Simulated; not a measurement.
# How settings change the result for random alloy of the zinc-blende GaP-GaAs line, x = 0.875 (64 atoms)

One fixed geometry of random alloy of the zinc-blende GaP-GaAs line, x = 0.875 (64 atoms) is solved on a ladder of settings. A setting counts as converged where the r.m.s. difference of forces stays under 1 % of the r.m.s. force.

Program: an electronic-structure code. Level of theory: Kohn-Sham DFT, PBE, PAW (set soft_2), plane waves. Results are calculated unless marked as measured.

Most raw output is cut from this account.

### Step 1. Starting point

The cell holds 64 atoms: 32 Ga, 28 As and 4 P. Cell: a = 11.440 Å, b = 11.440 Å, c = 11.440 Å, α = 90.0°, β = 90.0°, γ = 90.0°. It derives from GaP and GaAs. Zinc-blende GaP-GaAs: 64 atoms, 28 of 32 P sites given to As at random, cell and internal coordinates interpolated linearly between the end members (Vegard's rule); not relaxed, displaced by a Gaussian of 0.02 Å. Lattice constants are starting values near those of PBE.

What the set-up can't give: The host structure and its lattice constant were typed by rule, without a check against the phase diagram. Only the Γ point is sampled in the main run, in a cell whose shortest periodic width is 11 Å.

### Step 2. Plane-wave single point

This run is the reference for what follows, at a cutoff of 420 eV.

input.yaml

```yaml
crystal:
  lattice:
    - [11.44, 0.0, 0.0]
    - [0.0, 11.44, 0.0]
    - [0.0, 0.0, 11.44]
  atoms:
    - { symbol: Ga, position: [0.00284, 0.99893, 0.99908] }
    - { symbol: As, position: [0.12312, 0.12651, 0.12098] }
    - { symbol: Ga, position: [0.00305, 0.24867, 0.25056] }
    - { symbol: P, position: [0.12456, 0.37756, 0.3714] }
    - { symbol: Ga, position: [0.24944, 0.99933, 0.25198] }
    - { symbol: P, position: [0.37308, 0.1247, 0.37347] }
    - { symbol: Ga, position: [0.25007, 0.25102, 0.99808] }
    - { symbol: As, position: [0.377, 0.37658, 0.12588] }
[... 52 atom lines left out ...]
    - { symbol: Ga, position: [0.74778, 0.50055, 0.75088] }
    - { symbol: As, position: [0.87726, 0.62481, 0.87392] }
    - { symbol: Ga, position: [0.75098, 0.75042, 0.50049] }
    - { symbol: As, position: [0.87487, 0.87703, 0.62565] }
kpoints:
  mp_grid: { grid: [1, 1, 1] }
hamiltonian:
  xc: pbe
scf:
  occupations: { method: fixed }
output:
  forces: true
  stress: true
  populations: true
  dos:
    method: { smearing: { sigma: 0.08 } }
    de: 0.1
    projected: { site_lists: { As: [As], Ga: [Ga], P: [P] } }
  eigenvalues: true
  write_density: true
  write_potential: true
  volumetric_format: npy
```

Started as:

```console
$ dft run input.yaml --threads 4 --pin off --max-ram 8192MiB --backend cpu --events-out ev --progress --plain --runs-dir out
```

Elapsed: 34 s, on 4 threads of Arm Neoverse V2, shared host; peak memory 2.3 GiB.

The run gave:

```yaml
free_energy: -260067.4766 eV
free_energy_per_atom: -4063.5543 eV/atom
scf_cycles: 9
pressure: 0.02625 GPa
r_m_s_force_component: 0.2567 eV/Å
longest_force: 0.8973 eV/Å
fermi_energy: 7.507 eV
spacing_of_highest_filled_and_lowest_empty_level: 0.2629 eV
spilling_of_the_projection: 0.001492
```

The r.m.s. force component of 0.26 eV/Å and the pressure of 0.026 GPa set the scale for the differences below.

### Step 3. Accuracy high

The program's preset is set to high. The cutoff stays at 420 eV, so this doesn't test the plane-wave basis.

input.yaml, the sections that differ from step 2:

```yaml
output:
  forces: true
  stress: true
  populations: true
  dos:
    method: { smearing: { sigma: 0.1 } }
    de: 0.1
    projected: { site_lists: { As: [As], Ga: [Ga], P: [P] } }
  eigenvalues: true
accuracy: high
# crystal, kpoints, hamiltonian, scf: as in step 2
```

The job ended after 36 s (4 threads; peak memory 2.4 GiB).

Forces differ from the reference by 0.001 meV/Å r.m.s., 6.0e-4 % of their size.

### Step 4. K-mesh 2×2×2

Large cells are often run on few k-points; this run checks whether the reference had enough.

input.yaml, the sections that differ from step 3:

```yaml
kpoints:
  mp_grid: { grid: [2, 2, 2] }
output:
  forces: true
  stress: true
  populations: true
  dos:
    method: { smearing: { sigma: 0.08 } }
    de: 0.1
    projected: { site_lists: { As: [As], Ga: [Ga], P: [P] } }
  eigenvalues: true
# crystal, hamiltonian, scf: as in step 3
# accuracy: removed
```

Wall time 5.7 min (4 threads); peak memory 5.9 GiB; 22 min of CPU time.

The program notes that it cut back its work space to fit the memory limit.

Forces differ from the reference by 7.2 meV/Å r.m.s., 2.8 % of their size, over a tolerance of 1 %; the energy by -92 meV/atom, the pressure by -0.13 GPa and the gap by +0.015 eV. It took 5.7 min and 9 cycles; the reference's time can't be set against it, since the two runs asked for unlike analyses. This is the tighter run, so the reference isn't converged in this setting (nor is this run shown to be).

### Step 5. Cutoff 300 eV

The basis is cut, and this run measures the price in accuracy. It goes from 420 to 300 eV.

input.yaml, the sections that differ from step 4:

```yaml
kpoints:
  mp_grid: { grid: [1, 1, 1] }
output:
  forces: true
  stress: true
  populations: true
  dos:
    method: { smearing: { sigma: 0.1 } }
    de: 0.1
    projected: { site_lists: { As: [As], Ga: [Ga], P: [P] } }
  eigenvalues: true
basis:
  ecutwfc: "300 eV"
# crystal, hamiltonian, scf: as in step 4
```

Run time: 22 s. Hardware: 4 threads; peak memory 1.6 GiB; 85 s of CPU time.

The program notes that the cutoff lies under the one recommended for these potentials.

Forces differ from the reference by 4.1 meV/Å r.m.s., 1.6 % of their size, over a tolerance of 1 %; the energy by +86 meV/atom, the pressure by -0.14 GPa and the gap by -0.0076 eV. The setting is coarser than the default on purpose.

### Step 6. Dispersion D3(BJ)

Semilocal functionals miss long-range dispersion, so a term for it is added. Such a term doesn't depend on the density, so the levels stay.

This step: Kohn-Sham DFT, PBE+D3(BJ), PAW (set soft_2), plane waves.

input.yaml, the sections that differ from step 5:

```yaml
hamiltonian:
  xc: pbe
  dispersion: d3bj
output:
  forces: true
  stress: true
  populations: true
  dos:
    method: { smearing: { sigma: 0.08 } }
    de: 0.1
    projected: { site_lists: { As: [As], Ga: [Ga], P: [P] } }
  eigenvalues: true
# crystal, kpoints, scf: as in step 5
# basis: removed
```

Run time: 32 s. Hardware: 4 threads; peak memory 2.3 GiB; 2 min of CPU time.

Forces differ from the reference by 0.64 meV/Å r.m.s., 0.25 % of their size; the pressure by -2.3 GPa.

### Step 7. Cutoff 600 eV

A higher cutoff tests whether the basis of the reference is converged. It goes from 420 to 600 eV.

This step: Kohn-Sham DFT, PBE, PAW (set soft_2), plane waves.

input.yaml, the sections that differ from step 6:

```yaml
hamiltonian:
  xc: pbe
output:
  forces: true
  stress: true
  populations: true
  dos:
    method: { smearing: { sigma: 0.1 } }
    de: 0.1
    projected: { site_lists: { As: [As], Ga: [Ga], P: [P] } }
  eigenvalues: true
basis:
  ecutwfc: "600 eV"
# crystal, kpoints, scf: as in step 6
```

Elapsed: 54 s, on 4 threads; peak memory 3.6 GiB; 3.5 min of CPU time.

Forces differ from the reference by 0.073 meV/Å r.m.s., 0.028 % of their size, well within a tolerance of 1 %; the energy by -1.2 meV/atom. It took 54 s and 9 cycles; the reference's time can't be set against it, since the two runs asked for unlike analyses.

### Step 8. Spin polarised

Spin is switched on, but no starting moments are typed.

input.yaml, the sections that differ from step 7:

```yaml
scf:
  occupations: { method: fixed }
  lower_state_search: "off"
output:
  forces: true
  stress: true
  populations: true
  dos:
    method: { smearing: { sigma: 0.15 } }
    de: 0.1
    projected: { site_lists: { As: [As], Ga: [Ga], P: [P] } }
  eigenvalues: true
magnetization:
  spin_polarized: true
# crystal, kpoints, hamiltonian: as in step 7
# basis: removed
```

Wall time 38 s (4 threads); peak memory 2.6 GiB; 2.5 min of CPU time.

The program notes that spin was on with no starting moments.

Keys that differ from the reference: magnetization.spin_polarized = true and scf.lower_state_search = "off".

Forces differ from the reference by 0.002 meV/Å r.m.s., 7.0e-4 % of their size. The run ended on the unpolarised solution; from a start without moments that doesn't show that none is preferred.

The run gave:

| Quantity | Value |
| --- | --- |
| free energy | -260067.4766 eV |
| free energy per atom | -4063.5543 eV/atom |
| SCF cycles | 11 |
| pressure | 0.02627 GPa |
| r.m.s. force component | 0.2567 eV/Å |
| longest force | 0.8972 eV/Å |
| Fermi energy | 7.507 eV |
| gap (highest filled to lowest empty level) | 0.2629 eV |
| spilling of the projection | 0.001492 |

Length of the force by element:

| element | coordination | atoms | mean length of the force (eV/Å) | spread | least | most |
| --- | --- | --- | --- | --- | --- | --- |
| As | all | 28 | 0.365 | 0.174 | 0.0915 | 0.897 |
| Ga | all | 32 | 0.429 | 0.204 | 0.118 | 0.796 |
| P | all | 4 | 0.450 | 0.115 | 0.362 | 0.647 |

Löwdin charges by element (they lack the spilled electrons, 0.020 e an atom on average):

| element | coordination | atoms | mean charge (e) | spread | least | most |
| --- | --- | --- | --- | --- | --- | --- |
| As | all | 28 | -0.0425 | 0.0034 | -0.0505 | -0.0345 |
| Ga | all | 32 | 0.0846 | 0.0031 | 0.0788 | 0.0907 |
| P | all | 4 | -0.0599 | 0.0045 | -0.0678 | -0.0569 |

Density of states as counts of states in windows of 1 eV (from the Fermi level), total and the larger projections:

| from (eV) | to (eV) | total up | total down | As p | Ga p | Ga s | P p | As s |
| --- | --- | --- | --- | --- | --- | --- | --- | --- |
| -10 | -9 | 5.0 | 5.0 | 0.0 | 2.6 | 0.2 | 0.0 | 4.1 |
| -9 | -7 | 0.0 | 0.0 | 0.0 | 0.0 | 0.0 | 0.0 | 0.0 |
| -7 | -6 | 13.0 | 13.0 | 9.9 | 1.5 | 12.9 | 1.2 | 0.2 |
| -6 | -5 | 12.0 | 12.0 | 8.6 | 2.1 | 9.2 | 1.2 | 2.3 |
| -5 | -4 | 4.0 | 4.0 | 2.9 | 0.2 | 2.7 | 0.4 | 1.3 |
| -4 | -3 | 25.0 | 25.0 | 25.2 | 17.2 | 2.5 | 3.6 | 0.9 |
| -3 | -2 | 7.0 | 7.0 | 7.6 | 4.9 | 0.1 | 1.3 | 0.0 |
| -2 | -1 | 29.2 | 29.2 | 35.9 | 16.2 | 0.0 | 5.7 | 0.0 |
| -1 | 0 | 4.4 | 4.4 | 6.2 | 1.8 | 0.0 | 0.7 | 0.0 |
| 0 | 1 | 5.6 | 5.6 | 2.7 | 1.9 | 3.5 | 0.4 | 2.0 |
| 1 | 2 | 10.0 | 10.0 | 3.9 | 7.1 | 4.3 | 0.6 | 1.7 |
| 2 | 3 | 15.2 | 15.2 | 6.9 | 10.8 | 7.0 | 1.1 | 2.4 |
| 3 | 4 | 8.5 | 8.5 | 3.0 | 8.3 | 1.4 | 0.5 | 1.7 |
| 4 | 5 | 20.0 | 20.0 | 12.1 | 15.1 | 4.4 | 2.0 | 0.0 |

With fixed occupations the program's Fermi level is the highest filled level.

Between -26 and -10 eV lie 374 more states.

The stored curve holds about 575 of the 856 electrons; the rest, give or take the few that broadening carries across the Fermi level, lie in deeper levels below its range.

The levels nearest the highest filled one (over half full), pooled over k-points and spins:

| level less the highest filled one (eV) | occupation |
| --- | --- |
| -0.0427 | 1 |
| -0.0427 | 1 |
| -0.0383 | 1 |
| -0.0383 | 1 |
| 0 | 1 |
| 0 | 1 |
| 0.263 | 0 |
| 0.263 | 0 |
| 0.873 | 0 |
| 0.873 | 0 |
| 0.889 | 0 |
| 0.889 | 0 |

### Step 9. A changed input

The input is spoilt on purpose; the run shows how that looks.

This step: Kohn-Sham DFT, PBE, PAW (set soft_2), localised support functions (low), truncated density matrix.

input.yaml, the sections that differ from step 8:

```yaml
scf:
  occupations: { method: fixed }
  eigensolver:
    kind:
      support_functions: { accuracy: low, density_matrix: { truncated: {} } }
  max_iter: 75
output:
  forces: true
  eigenvalues: true
  populations: true
# crystal, kpoints, hamiltonian: as in step 8
# magnetization: removed
```

The job ended after 0.03 s (4 threads; peak memory 0.031 GiB).

The run ended with an error.

The program's message: “Error: 2 input errors — fix all and re-run”

The fault in the input: levels asked of a truncated density matrix (support_functions.accuracy = "low" and support_functions.density_matrix.truncated = {}). The fix is to ask for no levels or populations, or keep the full density matrix.

### Step 10. Cost against change

Differences are against the plane-wave reference (Kohn-Sham DFT, PBE, PAW (set soft_2), plane waves), whose r.m.s. force component is 0.257 eV/Å. Energies are set beside the reference only for runs with its functional, potentials and electron count. The program adds a Pulay correction for the finite basis to its stress, so pressure follows the cutoff otherwise than in a code without one. Times are for 4 threads of Arm Neoverse V2, shared host. The reference's time includes grids, which some other runs skip.

| run | Δ force, r.m.s. (meV/Å) | share of r.m.s. force (%) | Δ energy (meV/atom) | Δ pressure (GPa) | Δ gap (eV) | cycles | time | host memory (GiB) |
| --- | --- | --- | --- | --- | --- | --- | --- | --- |
| reference | - | - | - | - | - | 9 | 34 s | 2.3 |
| accuracy high | 0.001 | 6.0e-4 | 0 | 0 | 0 | 11 | 36 s | 2.4 |
| k-mesh 2×2×2 | 7.25 | 2.82 | -91.7 | -0.126 | 0.0149 | 9 | 5.7 min | 5.9 |
| cutoff 300 eV | 4.11 | 1.60 | 85.8 | -0.143 | -0.0076 | 9 | 22 s | 1.6 |
| dispersion D3(BJ) | 0.643 | 0.250 | - | -2.29 | 0 | 9 | 32 s | 2.3 |
| cutoff 600 eV | 0.073 | 0.0283 | -1.17 | 0.0015 | 6.0e-4 | 9 | 54 s | 3.6 |
| spin polarised § | 0.002 | 7.0e-4 | 0 | 0 | 0 | 11 | 38 s | 2.6 |

§ No starting moments were typed, so this run doesn't test for magnetism.

### Step 11. The reference in detail

With the settings judged, the reference run is read for its physics.

Length of the force by element:

| element | coordination | atoms | mean length of the force (eV/Å) | spread | least | most |
| --- | --- | --- | --- | --- | --- | --- |
| As | all | 28 | 0.365 | 0.174 | 0.0915 | 0.897 |
| Ga | all | 32 | 0.429 | 0.204 | 0.118 | 0.796 |
| P | all | 4 | 0.450 | 0.115 | 0.362 | 0.647 |

Löwdin charges by element (they lack the spilled electrons, 0.020 e an atom on average):

| element | coordination | atoms | mean charge (e) | spread | least | most |
| --- | --- | --- | --- | --- | --- | --- |
| As | all | 28 | -0.0425 | 0.0034 | -0.0505 | -0.0345 |
| Ga | all | 32 | 0.0846 | 0.0031 | 0.0788 | 0.0907 |
| P | all | 4 | -0.0599 | 0.0045 | -0.0678 | -0.0569 |

Density of states as counts of states in windows of 1 eV (from the Fermi level), total and the larger projections:

| from (eV) | to (eV) | total | As p | Ga p | Ga s | P p | As s |
| --- | --- | --- | --- | --- | --- | --- | --- |
| -14 | -13 | 0.0 | 0.0 | 0.0 | 0.0 | 0.0 | 0.0 |
| -13 | -12 | 2.0 | 0.0 | 0.0 | 0.8 | 0.0 | 1.1 |
| -12 | -11 | 17.1 | 0.6 | 3.4 | 3.3 | 0.1 | 9.2 |
| -11 | -10 | 36.9 | 0.7 | 7.9 | 3.9 | 0.1 | 21.7 |
| -10 | -9 | 8.0 | 0.0 | 2.1 | 0.2 | 0.0 | 2.6 |
| -9 | -7 | 0.0 | 0.0 | 0.0 | 0.0 | 0.0 | 0.0 |
| -7 | -6 | 26.0 | 9.9 | 1.5 | 12.9 | 1.2 | 0.2 |
| -6 | -5 | 24.0 | 8.6 | 2.1 | 9.2 | 1.2 | 2.3 |
| -5 | -4 | 11.2 | 4.1 | 0.3 | 3.9 | 0.6 | 1.9 |
| -4 | -3 | 48.7 | 24.9 | 17.9 | 1.4 | 3.6 | 0.4 |
| -3 | -2 | 12.0 | 6.7 | 4.1 | 0.0 | 1.1 | 0.0 |
| -2 | -1 | 63.5 | 39.3 | 17.5 | 0.0 | 6.1 | 0.0 |
| -1 | 0 | 5.6 | 4.2 | 0.7 | 0.0 | 0.6 | 0.0 |
| 0 | 1 | 10.8 | 1.4 | 2.1 | 4.1 | 0.2 | 2.3 |
| 1 | 2 | 21.9 | 4.4 | 8.1 | 4.6 | 0.7 | 1.5 |
| 2 | 3 | 26.7 | 6.1 | 9.3 | 6.1 | 1.0 | 2.3 |
| 3 | 4 | 17.5 | 3.1 | 8.5 | 1.4 | 0.5 | 1.8 |
| 4 | 5 | 40.0 | 12.1 | 15.1 | 4.4 | 2.0 | 0.0 |

The curve was stored every 0.100 eV, coarse against its broadening of 0.08 eV, so these counts are rough.

With fixed occupations the program's Fermi level is the highest filled level.

Between -26 and -14 eV lie 320 more states.

The stored curve holds about 576 of the 856 electrons; the rest, give or take the few that broadening carries across the Fermi level, lie in deeper levels below its range.

The levels nearest the highest filled one (over half full), pooled over k-points and spins:

| level less the highest filled one (eV) | occupation |
| --- | --- |
| -1.07 | 2 |
| -1.05 | 2 |
| -1.03 | 2 |
| -0.0427 | 2 |
| -0.0383 | 2 |
| 0 | 2 |
| 0.263 | 0 |
| 0.873 | 0 |
| 0.889 | 0 |
| 0.896 | 0 |
| 0.919 | 0 |
| 1.49 | 0 |

Electrostatic potential energy in the ac plane at fractional y = 0.122, with atoms of As and P within 0.2 Å of it. With pseudopotentials it is smooth inside the atoms' cores, unlike the true potential.

Values in eV, 13 rows by 16 columns, each cell a mean:
```
  9  10  11  10   8   0  -1   6   9  11  11  10   8   0  -1   6
 10  11  11  10   4   1   7  -2  10  11  11  10   3   2   7  -1
 10  10  10  10   8  -1  -2   5  10  11  11  10   7  -1  -2   6
  9   3   2   8   9  10  10  10   9   5   2   8   9  10  10  10
  4   1   4   0  10  11  11  11   6 -21 -27  -2  10  11  11  11
  6  -2  -2   4  10  11  11  10   8  -8 -14   4  10  11  11  10
  9   9   9  10  10   9   8   9   9  10  10  10   9   8   7   9
 10  11  11  11   7 -17 -21   3  10  11  11  10   6  -2   0   1
 10  11  11  10   6 -19 -22   2  11  11  11  10   5  -2   1   1
  9   9   9   9   9   8   8   9  10  10   9   9   9   7   6   9
  7  -2  -2   5  10  11  11  10   8 -10 -15   4  10  11  11  10
  3   1   5   0  10  11  11  11   6 -22 -26  -1  10  11  11  11
  8   2   1   8  10  10  10  10   9   5   3   8  10  10  10  10
```
Columns run along a (11.4 Å; values clipped at the 3rd and 97th percentile), rows up along c (11.4 Å). Atoms in or near the plane, at fractional coordinates: As at (0.12, 0.12), P at (0.37, 0.37), As at (0.12, 0.63), As at (0.38, 0.87), P at (0.63, 0.13), As at (0.88, 0.37), P at (0.63, 0.63), As at (0.87, 0.87).

Valence density in the ac plane at fractional y = 0.122, with atoms of As and P within 0.2 Å of it. It is the smooth field of the valence electrons, not physical close to the nuclei.

Ten steps, logarithmic in the rise over the least value, from '0' (0 e/Å³) to '9' (23 e/Å³), each cell a mean:
```
00000000011121110000000001112111
00000000113554210000000011355421
00000000125897310000000012599731
00000000124897310000000012489631
00000000112343210000000011234321
00000000011111100000000001111110
01122111000000000111211100000000
11356421000000000122222100000000
12599731000000001222022100000000
12588631000000001222222100000000
11233211000000000122221100000000
01111110000000000011111000000000
00000000011111110000000001112111
00000000112222210000000011355421
00000000122112210000000012599731
00000000122212210000000012489731
00000000112222110000000011234321
00000000011111100000000001111110
01111111000000000111211100000000
11355421000000001122222100000000
12599731000000001221122100000000
12589631000000001222222100000000
11234321000000000122221100000000
01111110000000000011111000000000
```
Columns run along a (11.4 Å), rows up along c (11.4 Å). Atoms in or near the plane, at fractional coordinates: As at (0.12, 0.12), P at (0.37, 0.37), As at (0.12, 0.63), As at (0.38, 0.87), P at (0.63, 0.13), As at (0.88, 0.37), P at (0.63, 0.63), As at (0.87, 0.87).

Mean Löwdin charges: As -0.04, Ga +0.08, P -0.06 e. Charges this small depend on the projection, at times even in sign. Just under the Fermi level the largest share is As p (76 % of the projected weight), just over it Ga s (42 % of the projected weight).

(Continued in part 2 of 2.)

[Logs are printed without paths, hosts, clocks, repeated set-up lines and the standing remarks that a program may print on its own settings, such as how far it seeks lower states.]

[Hosts, paths, dates, database ids (printed as entryN), source tags and the programs' standing remarks are cut or masked in the printed files.]
